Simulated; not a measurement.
# CaMg2SbAs (built on the sites of a database entry of CaMg2As2): the cell at rest

Task: relax CaMg2SbAs (built on the sites of a database entry of CaMg2As2) tightly.

Calculated with an electronic-structure code; DFT PBEsol, scalar-relativistic, plane waves, PAW.

The structure was built from a prototype and need not be the compound's stable phase.

## 1. The structure

It takes space group P3m1 (No. 156, trigonal). The conventional cell has a = 4.418 Å, b = 4.418 Å, c = 7.259 Å, α = 90.00°, β = 90.00°, γ = 120.00°. Nearest to Ca lie 3 Sb at 3.13 Å and 3 As at 3.13 Å. Mg has 3 As at 2.68 Å and 1 Sb at 2.78 Å nearest. Nearest to Mg lie 3 Sb at 2.68 Å and 1 As at 2.78 Å. Nearest to Sb lie 4 Mg at 2.68 to 2.78 Å and 3 Ca at 3.13 Å. Nearest to As lie 4 Mg at 2.68 to 2.78 Å and 3 Ca at 3.13 Å. Farther neighbours are not listed.

Structure file:

```cif
data_structure
_symmetry_space_group_name_H-M 'P 1'
_symmetry_Int_Tables_number 1
_cell_length_a 4.4183
_cell_length_b 4.4183
_cell_length_c 7.2586
_cell_angle_alpha 90.000
_cell_angle_beta 90.000
_cell_angle_gamma 120.000
_cell_volume 122.71
loop_
_atom_site_label
_atom_site_type_symbol
_atom_site_fract_x
_atom_site_fract_y
_atom_site_fract_z
_atom_site_occupancy
Ca1 Ca 0.00000 0.00000 0.00000 1
Mg2 Mg 0.33333 0.66667 0.63420 1
Mg3 Mg 0.66667 0.33333 0.36580 1
Sb4 Sb 0.33333 0.66667 0.25070 1
As5 As 0.66667 0.33333 0.74930 1
```

## 2. A coarse first look

A quick single point on a coarse mesh tells whether the cell has a gap and how far it is from rest, which sets the k mesh and smearing that follow.

input.yaml reads:

```yaml
crystal:
  lattice:
    - [4.41829, 0.0, 0.0]
    - [-2.20914, 3.82635, 0.0]
    - [0.0, 0.0, 7.25861]
  atoms:
    - { symbol: Ca, position: [0.0, 0.0, 0.0] }
    - { symbol: Mg, position: [0.3333333333, 0.6666666667, 0.6342] }
    - { symbol: Mg, position: [0.6666666667, 0.3333333333, 0.3658] }
    - { symbol: Sb, position: [0.3333333333, 0.6666666667, 0.2507] }
    - { symbol: As, position: [0.6666666667, 0.3333333333, 0.7493] }
kpoints:
  mp_grid: { grid: [6, 6, 4] }
hamiltonian:
  xc: pbesol
scf:
  occupations: { method: gaussian, width: 0.1 }
output:
  forces: true
  stress: true
  eigenvalues: true
```

The run is started by

```sh
dft run input.yaml --threads 8 --pin off --max-ram 14336MiB --backend cpu --events-out ev --progress --plain --runs-dir out
```

Numbers of over 12 decimals in the logs are rounded to 6 here.

What it wrote:

```text
Engine: dft, x86_64-unknown-linux-gnu
Pseudopotentials: kind: paw
Pseudopotential: Ca, paw, valence charge 10, recommended cutoff 420 eV (normal), Ca.paw
Pseudopotential: Mg, paw, valence charge 10, recommended cutoff 420 eV (normal), Mg.paw
Pseudopotential: Sb, paw, valence charge 15, recommended cutoff 420 eV (normal), Sb.paw
[...]
k-point 0: bands = [... 26 lower, 6.4661, 7.5026, 7.5026, 7.6035, 9.0712, 10.0316, 10.1339, 10.4138, ... 1 higher]
  k-point 1: bands = [... 26 lower, 6.5710, 6.5710, 7.3095, 7.3095, 9.4645, 10.1083, 10.3251, 10.3251, ... 1 higher]
  k-point 2: bands = [... 26 lower, 6.7718, 6.7718, 7.0292, 7.0292, 9.5677, 10.1814, 10.2315, 10.2315, ... 1 higher]
  k-point 23: bands = [... 26 lower, 4.4824, 4.9302, 6.3515, 6.3712, 9.6733, 9.9639, 11.0624, 11.1248, ... 1 higher]
[key lines of the parts left out:]
SCF converged after 7 iterations
Free energy (F): -16842.869398 eV
Fermi energy:    8.077342 eV
P = ⅓ Tr σ = 2.3245 GPa (23.245 kbar)
```

Run time: 4.8 s. Hardware: 8 threads of INTEL XEON PLATINUM 8581C at 2.30GHz (Emerald Rapids), shared host; peak memory 0.6 GiB.

Numbers from this step:

| Item | Value |
| --- | --- |
| pressure | 2.325 GPa |
| gap on the k-mesh | 0.9589 eV |
| volume per atom | 24.54 Å³ |
| direct gap on mesh | 1.468 eV |

The coarse mesh shows a gap of 0.96 eV and a pressure of 2.3 GPa.

## 3. Rough relaxation

The start is far from rest, so a relaxation with loose tolerances brings it close first.

Changes to input.yaml since step 2:

```diff
@@ -21 +21,6 @@
   eigenvalues: true
+relax:
+  adjacent_minimum: "off"
+  f_tol: 0.05
+  max_steps: 80
+  cell: { stress_tol: 0.5 }
```

What it wrote:

```text
[...]
Crystal: 5 atoms, lattice volume = 122.714 Å³
Basis set: ecut = 420 eV, 2407 PW (Γ), exchange–correlation on 60×60×100 points (8 copies of the dense FFT grid, shifted against one another)
Bands: 36, of which v1, the nominal top of the filled ones, is band 30 counted from 1 (29 counted from 0)
Symmetry: 6 space group operations
[...]
- [4.483420, -2.9293054372914227e-6, -3.6382589291053826e-18]
    - [-2.241707, 3.882757, 0]
    - [-5.9771353564270725e-18, -3.4508955000241028e-18, 7.244858]
  atoms:
    - { symbol: Ca, position: [1.8784037683288565e-18, 9.392018841644275e-19, -0.013378] }
    - { symbol: Mg, position: [0.333333, 0.666667, 0.642820] }
    - { symbol: Mg, position: [0.666667, 0.333333, 0.379309] }
    - { symbol: Sb, position: [0.333333, 0.666667, 0.239508] }
    - { symbol: As, position: [0.666667, 0.333333, 0.751741] }
[key lines of the parts left out:]
SCF converged after 4 iterations
Free energy (F): -16843.016669 eV
Fermi energy:    7.810069 eV
P = ⅓ Tr σ = 0.1485 GPa (1.485 kbar)
```

Wall time 4.6 s (8 threads); peak memory 0.66 GiB; 30 s of CPU time.

Step by step:

```csv
step,energy less that of the first step (eV),largest force component (eV/Å),pressure (GPa),volume (Å³)
1,0.0000,0.7393,2.32,122.71
2,-0.0769,0.5764,-1.06,128.70
3,-0.1447,0.1169,-0.13,126.62
4,-0.1470,0.0185,0.15,126.12
5*,-0.1473,0.0185,0.15,126.12
```

Relaxation steps marked * repeat the geometry before them on a plane-wave basis chosen anew for their cell, so energy and pressure can jump there.

Forces are held to the 6 operations that the run works with; a distortion that breaks them can't arise in this run.

```csv
"conventional cell, symmetrised",before,after,change
a (Å),4.418,4.483,+1.5 %
b (Å),4.418,4.483,+1.5 %
c (Å),7.259,7.245,-0.2 %
volume (Å³/atom),24.54,25.22,+2.8 %
```

The atoms that moved most (Å, as changes of fractional coordinates times the final cell):

```csv
atom,dx,dy,dz,length
Mg3,0.000,0.000,0.098,0.098
Ca1,0.000,0.000,-0.097,0.097
Sb4,0.000,0.000,-0.081,0.081
Mg2,0.000,0.000,0.062,0.062
As5,0.000,0.000,0.018,0.018
```

This step gave:

```
pressure           : 0.1485 GPa
gap on the k-mesh  : 0.9353 eV
volume per atom    : 25.22 Å³
direct gap on mesh : 1.047 eV
```

In this step the volume went from 24.54 to 25.22 Å³/atom.

## 4. Bringing the structure to rest

The cell and atoms are relaxed, since residual forces and stress would shift the frequencies.

input.yaml reads:

```yaml
crystal:
  lattice:
    - [4.4834199534, -2.9293e-06, 0.0]
    - [-2.2417074399, 3.8827570401, 0.0]
    - [0.0, 0.0, 7.2448584139]
  atoms:
    - { symbol: Ca, position: [0.0, 0.0, -0.013378311] }
    - { symbol: Mg, position: [0.3333333333, 0.6666666667, 0.6428203695] }
    - { symbol: Mg, position: [0.6666666667, 0.3333333333, 0.3793091978] }
    - { symbol: Sb, position: [0.3333333333, 0.6666666667, 0.2395077518] }
    - { symbol: As, position: [0.6666666667, 0.3333333333, 0.751740992] }
kpoints:
  mp_grid: { grid: [6, 6, 4] }
hamiltonian:
  xc: pbesol
scf:
  occupations: { method: gaussian, width: 0.02 }
output:
  forces: true
  stress: true
  eigenvalues: true
  write_density: true
  write_potential: true
  elf: true
  volumetric_format: npy
relax:
  adjacent_minimum: "off"
  f_tol: 0.005
  max_steps: 80
  cell: { stress_tol: 0.05 }
```

What it wrote:

```text
[...]
Crystal: 5 atoms, lattice volume = 126.119 Å³
Basis set: ecut = 420 eV, 2503 PW (Γ), exchange–correlation on 60×60×100 points (8 copies of the dense FFT grid, shifted against one another)
Bands: 36, of which v1, the nominal top of the filled ones, is band 30 counted from 1 (29 counted from 0)
[... 1 set-up line as in the run before ...]
[...]
k-points: 24 of 144 (time reversal used)
[...]
SCF iter   1: F=—  HF=-16843.023471 eV  |F-HF|=—  |Δ(HF+E_count)|=         —  Δρ=3.28e-3  dr2=2.25e-2  ethr=1.77e-3  ⟨swp⟩=9.3  Hψ=4464  notcnv=0
[...]
SCF iter   8: F=-16843.016669 eV  HF=-16843.016669 eV  |F-HF|=4.31e-9  |Δ(HF+E_count)|=   7.69e-8  Δρ=2.27e-6  dr2=1.51e-8  ethr=1.67e-10  ⟨swp⟩=13.2  Hψ=5890  notcnv=0
SCF 1 converged in 8 iterations: F = -16843.016669 eV  dr2 = 1.51e-8
[...]
relax step   1: F+E_penalty+E_count = -16843.01666887 eV  Δ(F+E_penalty+E_count) = +0.000e0 eV  max|allowed force component| = 1.848e-2 eV/Å  Δτ_max = 0.0000 Å  P = +0.149 GPa  Ω = 126.119 Å³  (8 SCF iters, dr2 threshold 1.00e-7 eV, accepted)
Crystal: 5 atoms, lattice volume = 126.600 Å³
[...]
SCF iter   5: F=-16843.016772 eV  HF=-16843.016772 eV  |F-HF|=1.39e-8  |Δ(HF+E_count)|=   1.11e-8  Δρ=3.37e-6  dr2=2.42e-8  ethr=9.59e-11  ⟨swp⟩=9.1  Hψ=5772  notcnv=0
SCF 2 converged in 5 iterations: F = -16843.016772 eV  dr2 = 2.42e-8
relax step   2: F+E_penalty+E_count = -16843.01677219 eV  Δ(F+E_penalty+E_count) = -1.033e-4 eV  max|allowed force component| = 1.704e-2 eV/Å  Δτ_max = 0.0055 Å  P = -0.065 GPa  Ω = 126.600 Å³  energy of the carried Pulay correction = -3.864e-5 eV  (5 SCF iters, dr2 threshold 5.75e-8 eV, accepted)
Crystal: 5 atoms, lattice volume = 126.464 Å³
[...]
SCF iter   5: F=-16843.016860 eV  HF=-16843.016860 eV  |F-HF|=2.37e-9  |Δ(HF+E_count)|=   2.11e-9  Δρ=1.03e-6  dr2=2.47e-9  ethr=3.02e-11  ⟨swp⟩=7.5  Hψ=4904  notcnv=0
SCF 3 converged in 5 iterations: F = -16843.016860 eV  dr2 = 2.47e-9
relax step   3: F+E_penalty+E_count = -16843.01685961 eV  Δ(F+E_penalty+E_count) = -8.743e-5 eV  max|allowed force component| = 1.894e-3 eV/Å  Δτ_max = 0.0029 Å  P = +0.000 GPa  Ω = 126.464 Å³  energy of the carried Pulay correction = -2.777e-5 eV  (5 SCF iters, dr2 threshold 1.81e-8 eV, accepted)
Basis set: ecut = 420 eV, 2503 PW (Γ), exchange–correlation on 64×64×100 points (8 copies of the dense FFT grid, shifted against one another)
[...]
SCF iter   5: F=-16843.016884 eV  HF=-16843.016884 eV  |F-HF|=3.64e-11  |Δ(HF+E_count)|=  7.28e-12  Δρ=1.59e-7  dr2=3.09e-11  ethr=1.00e-12  ⟨swp⟩=6.0  Hψ=4119  notcnv=0
SCF 4 converged in 5 iterations: F = -16843.016884 eV  dr2 = 3.09e-11
relax step   4: F+E_penalty+E_count = -16843.01688363 eV  Δ(F+E_penalty+E_count) = -2.402e-5 eV  max|allowed force component| = 1.888e-3 eV/Å  Δτ_max = 0.0000 Å  P = +0.000 GPa  Ω = 126.464 Å³  stress off target by 1.60e-3 GPa  SCF on the basis re-selected at this cell (its energy is not comparable with the rows above)  (5 SCF iters)
[...]
SCF converged after 5 iterations
Free energy (F): -16843.016884 eV
[...]
Internal energy: -16843.016884 eV  (E = F + TS)
E sigma→0 (E₀):  -16843.016884 eV
Fermi energy:    7.782368 eV
[...]
--- Forces (eV/Å), atoms counted from 1 ---
  atom   1  Ca    -0.00000000    -0.00000000    -0.00188846
  atom   2  Mg     0.00000000     0.00000000    -0.00058944
  atom   3  Mg    -0.00000000    -0.00000000     0.00063320
  atom   4  Sb     0.00000000     0.00000000     0.00028994
  atom   5  As    -0.00000000    -0.00000000     0.00155413
  max |Σ_I F_I| component: 6.25e-7 eV/Å
--- Stress (GPa, compression-positive) ---
       -0.000177      -0.000000       0.000000
       -0.000000      -0.000177      -0.000000
        0.000000      -0.000000       0.001603
  P = ⅓ Tr σ = 0.0004 GPa (0.004 kbar)
--- Band table (eV; the first three rows and the last of 24) ---
  k-point 0: bands = [... 26 lower, 5.9813, 7.3100, 7.3100, 7.3152, 8.3485, 9.7133, 9.8822, 10.0529, ... 2 higher]
  k-point 1: bands = [... 26 lower, 6.0513, 6.1588, 7.1497, 7.1497, 8.8174, 9.8292, 9.9648, 9.9648, ... 2 higher]
  k-point 2: bands = [... 26 lower, 6.1410, 6.1410, 6.9789, 6.9789, 8.9735, 9.8695, 9.8695, 9.8720, ... 2 higher]
  k-point 23: bands = [... 26 lower, 4.3164, 4.6619, 6.0294, 6.1853, 9.5106, 9.5172, 10.5246, 10.8771, ... 2 higher]
--- Relaxed structure (3 steps of the walk, 3 accepted, 1 SCFs on fresh bases) ---
[...]
cell:  # Å, volume = 126.4642 Å³
    - [4.488646, -2.9326869496205786e-6, 2.2582404469935467e-19]
    - [-2.244321, 3.887283, 0]
    - [3.6491425395365535e-19, 2.1068334275127054e-19, 7.247799]
  atoms:
    - { symbol: Ca, position: [0, 0, -0.013287] }
    - { symbol: Mg, position: [0.333333, 0.666667, 0.643178] }
    - { symbol: Mg, position: [0.666667, 0.333333, 0.378923] }
    - { symbol: Sb, position: [0.333333, 0.666667, 0.239252] }
    - { symbol: As, position: [0.666667, 0.333333, 0.751934] }
```

It took 3.9 s on 8 threads; peak memory 0.67 GiB; 25 s of CPU time.

Step by step:

```csv
step,energy less that of the first step (eV),largest force component (eV/Å),pressure (GPa),volume (Å³)
1,0.0000,0.0185,0.15,126.12
2,-0.0001,0.0170,-0.07,126.60
3,-0.0002,0.0019,0.00,126.46
4*,-0.0002,0.0019,0.00,126.46
```

Relaxation steps marked * repeat the geometry before them on a plane-wave basis chosen anew for their cell, so energy and pressure can jump there.

The run keeps the 6 symmetry operations that it works with, so distortions that break them were not tested.

```csv
"conventional cell, symmetrised",before,after,change
a (Å),4.483,4.489,+0.1 %
b (Å),4.483,4.489,+0.1 %
c (Å),7.245,7.248,+0.0 %
volume (Å³/atom),25.22,25.29,+0.3 %
```

The relaxed structure:

```cif
data_structure
_symmetry_space_group_name_H-M 'P 1'
_symmetry_Int_Tables_number 1
_cell_length_a 4.4886
_cell_length_b 4.4886
_cell_length_c 7.2478
_cell_angle_alpha 90.000
_cell_angle_beta 90.000
_cell_angle_gamma 120.000
_cell_volume 126.46
loop_
_atom_site_label
_atom_site_type_symbol
_atom_site_fract_x
_atom_site_fract_y
_atom_site_fract_z
_atom_site_occupancy
Ca1 Ca 0.00000 0.00000 0.98671 1
Mg2 Mg 0.33333 0.66667 0.64318 1
Mg3 Mg 0.66667 0.33333 0.37892 1
Sb4 Sb 0.33333 0.66667 0.23925 1
As5 As 0.66667 0.33333 0.75193 1
```

This step gave:

```yaml
pressure: 4.16e-4 GPa
gap_on_the_k_mesh: 0.9348 eV
volume_per_atom: 25.29 Å³
direct_gap_on_mesh: 1.033 eV
```

Valence density in the ac plane at fractional y = 0.333, with atoms of Mg and As within 0.2 Å of it. It is the smooth field of the valence electrons, not physical close to the nuclei.

Ten steps, logarithmic in the rise over the least value, from '0' (0 e/Å³) to '9' (25 e/Å³), each cell a mean:
```
00000000000000
00000001111100
00000011222110
00000113565321
00000124798521
00000124899521
00000113676421
00000012333211
00000011121110
00000000111000
00000000011000
00000000343100
00000002787300
00000003899410
00000002687300
11111000132000
11111000000000
01111000000000
00110000000000
00000000000000
00000000000000
00000000000000
```
Columns run along a (4.5 Å), rows up along c (7.2 Å). Atoms in or near the plane, at fractional coordinates: Mg at (0.67, 0.38), As at (0.67, 0.75).

Electrostatic potential energy in the ac plane at fractional y = 0.333, with atoms of Mg and As within 0.2 Å of it. With pseudopotentials it is smooth inside the atoms' cores, unlike the true potential.

Ten even steps from '_' (-29 eV) to '@' (11 eV), each cell a mean:
```
@@%%%%%%%%@@@@@@@@@@@@@@@@@@
@@%%%%%%@@@@@@@@@@%%%%@@@@@@
@@@@@@@@@@@@@@%%**++**##@@@@
@@@@@@@@@@@@%%++++##**++##@@
@@@@@@@@@@@@##++%%@@@@++**%%
@@@@@@@@@@@@**++@@@@@@****%%
@@@@@@@@@@@@##++**%%##++##@@
@@@@%%@@@@@@%%##++++++**%%@@
@@@@@@@@@@@@@@%%%%####%%@@@@
@@@@@@@@@@@@@@@@%%%%%%@@@@@@
@@@@@@@@@@@@@@%%######%%%%@@
@@@@@@@@@@@@%%##==::--**%%@@
@@@@@@@@@@@@##==______::##%%
@@@@@@@@@@@@##--______..**%%
@@@@@@@@@@@@##++______--##%%
@@@@%%%%@@@@%%##++--==##%%@@
@@%%%%%%@@@@@@%%%%##%%%%@@@@
@@%%%%%%@@@@@@@@@@@@@@@@@@@@
@@@@%%@@@@@@@@@@@@@@@@@@@@@@
@@@@%%@@@@@@@@@@@@@@@@@@@@@@
@@%%%%%%@@@@@@@@@@@@@@@@@@@@
@@%%%%%%%%@@@@@@@@@@@@@@@@@@
```
Columns run along a (4.5 Å; values clipped at the 3rd and 97th percentile), rows up along c (7.2 Å). Atoms in or near the plane, at fractional coordinates: Mg at (0.67, 0.38), As at (0.67, 0.75).

ELF in the ac plane at fractional y = 0.333, with atoms of Mg and As within 0.2 Å of it. It is the smooth field of the valence electrons, not physical close to the nuclei.

Ten even steps from '_' (0.03) to '@' (0.74), each cell a mean:
```
____________::++######**--..
..________--**@@@@@@@@@@##==
--______::**@@@@@@@@@@@@@@##
**::..::++@@@@@@##****%%@@@@
%%==::--##@@@@%%==::--##@@@@
%%==::--##@@@@##--::::**@@@@
##--..--**@@@@%%++==++##@@@@
**::..::++%%@@@@%%%%%%@@@@@@
==..__..--**%%@@@@@@@@@@@@##
--......::==**%%%%%%%%%%##++
::::::::::----::......::----
--======----..__::--::____::
++******++==__..++==++--__::
##########++..::++--==--__==
%%%%%%%%%%##::..====++::..**
@@%%##%%%%%%==__..::..__--%%
@@%%%%%%%%%%**--______::++%%
@@%%%%%%%%%%**==......--++%%
%%%%%%%%%%##++::..__..::==**
============::..______..::--
..............____________..
______________..::::::..____
```
Columns run along a (4.5 Å), rows up along c (7.2 Å). Atoms in or near the plane, at fractional coordinates: Mg at (0.67, 0.38), As at (0.67, 0.75).

In this step the volume went from 25.22 to 25.29 Å³/atom.

## 5. Relaxing to small forces for the phonons

Phonons need a cell at rest on their own settings, so the relaxation is repeated with tight tolerances on forces and stress on the k mesh and occupations of the first response run.

input.yaml reads:

```yaml
crystal:
  lattice:
    - [4.4886464812, -2.9327e-06, 0.0]
    - [-2.2443207008, 3.8872833477, 0.0]
    - [0.0, 0.0, 7.247798752]
  atoms:
    - { symbol: Ca, position: [0.0, 0.0, -0.0132870449] }
    - { symbol: Mg, position: [0.3333333333, 0.6666666667, 0.6431778862] }
    - { symbol: Mg, position: [0.6666666667, 0.3333333333, 0.3789233321] }
    - { symbol: Sb, position: [0.3333333333, 0.6666666667, 0.2392515665] }
    - { symbol: As, position: [0.6666666667, 0.3333333333, 0.7519342602] }
kpoints:
  mp_grid: { grid: [6, 6, 4] }
hamiltonian:
  xc: pbesol
scf:
  occupations: { method: fixed }
output:
  forces: true
  stress: true
  eigenvalues: true
relax:
  adjacent_minimum: "off"
  f_tol: 0.001
  max_steps: 60
  cell: { stress_tol: 0.01 }
```

What it wrote:

```text
[...]
Crystal: 5 atoms, lattice volume = 126.464 Å³
Basis set: ecut = 420 eV, 2503 PW (Γ), exchange–correlation on 64×64×100 points (8 copies of the dense FFT grid, shifted against one another)
Bands: 36, of which v1, the nominal top of the filled ones, is band 30 counted from 1 (29 counted from 0)
[... 1 set-up line as in the run before ...]
[...]
k-points: 24 of 144 (time reversal used)
[...]
cell:  # Å, volume = 126.4633 Å³
    - [4.488582, -2.9326621107538567e-6, 0]
    - [-2.244288, 3.887228, 0]
    - [0, 0, 7.247956]
  atoms:
    - { symbol: Ca, position: [0, 0, -0.013335] }
    - { symbol: Mg, position: [0.333333, 0.666667, 0.643147] }
    - { symbol: Mg, position: [0.666667, 0.333333, 0.378951] }
    - { symbol: Sb, position: [0.333333, 0.666667, 0.239260] }
    - { symbol: As, position: [0.666667, 0.333333, 0.751977] }
[key lines of the parts left out:]
SCF converged after 5 iterations
Free energy (F): -16843.016883 eV
Fermi energy:    7.314931 eV
P = ⅓ Tr σ = -0.0000 GPa (-0.000 kbar)
```

Run time: 3.8 s. Hardware: 8 threads; peak memory 0.67 GiB.

Little changed from the start: no atom moved by 0.005 Å and no cell edge by 0.1 %.

This step gave:

```yaml
pressure: -3.16e-5 GPa
gap_on_the_k_mesh: 0.9353 eV
direct_gap_on_mesh: 1.034 eV
```

The largest force component left is 0.078 meV/Å and the pressure is 0.000 GPa, within the tolerances set. The cell now holds 25.29 Å³/atom.

## 6. Results

```yaml
space_group_after_relaxation_within_0p01_a: P3m1
lattice_constant_a: 4.489 Å
lattice_constant_b: 4.489 Å
lattice_constant_c: 7.248 Å
volume_per_atom: 25.3 Å³
gap_on_the_k_mesh: 0.935 eV
```

In words: The largest force component left is 0.078 meV/Å and the pressure is 0.000 GPa, within the tolerances set. The cell now holds 25.29 Å³/atom. The relaxation keeps the symmetry of its start, so it says nothing on stability against lower symmetry. Spin-orbit coupling is left out, which can matter for the heavy elements here. The starting cell was built on a prototype and not taken from a measurement, so the phase need not exist.

[Logs are printed without paths, hosts, clocks, repeated set-up lines and the standing remarks that a program may print on its own settings, such as how far it seeks lower states.]

[Hosts, paths, dates, database ids (printed as entryN), source tags and the programs' standing remarks are cut or masked in the printed files.]
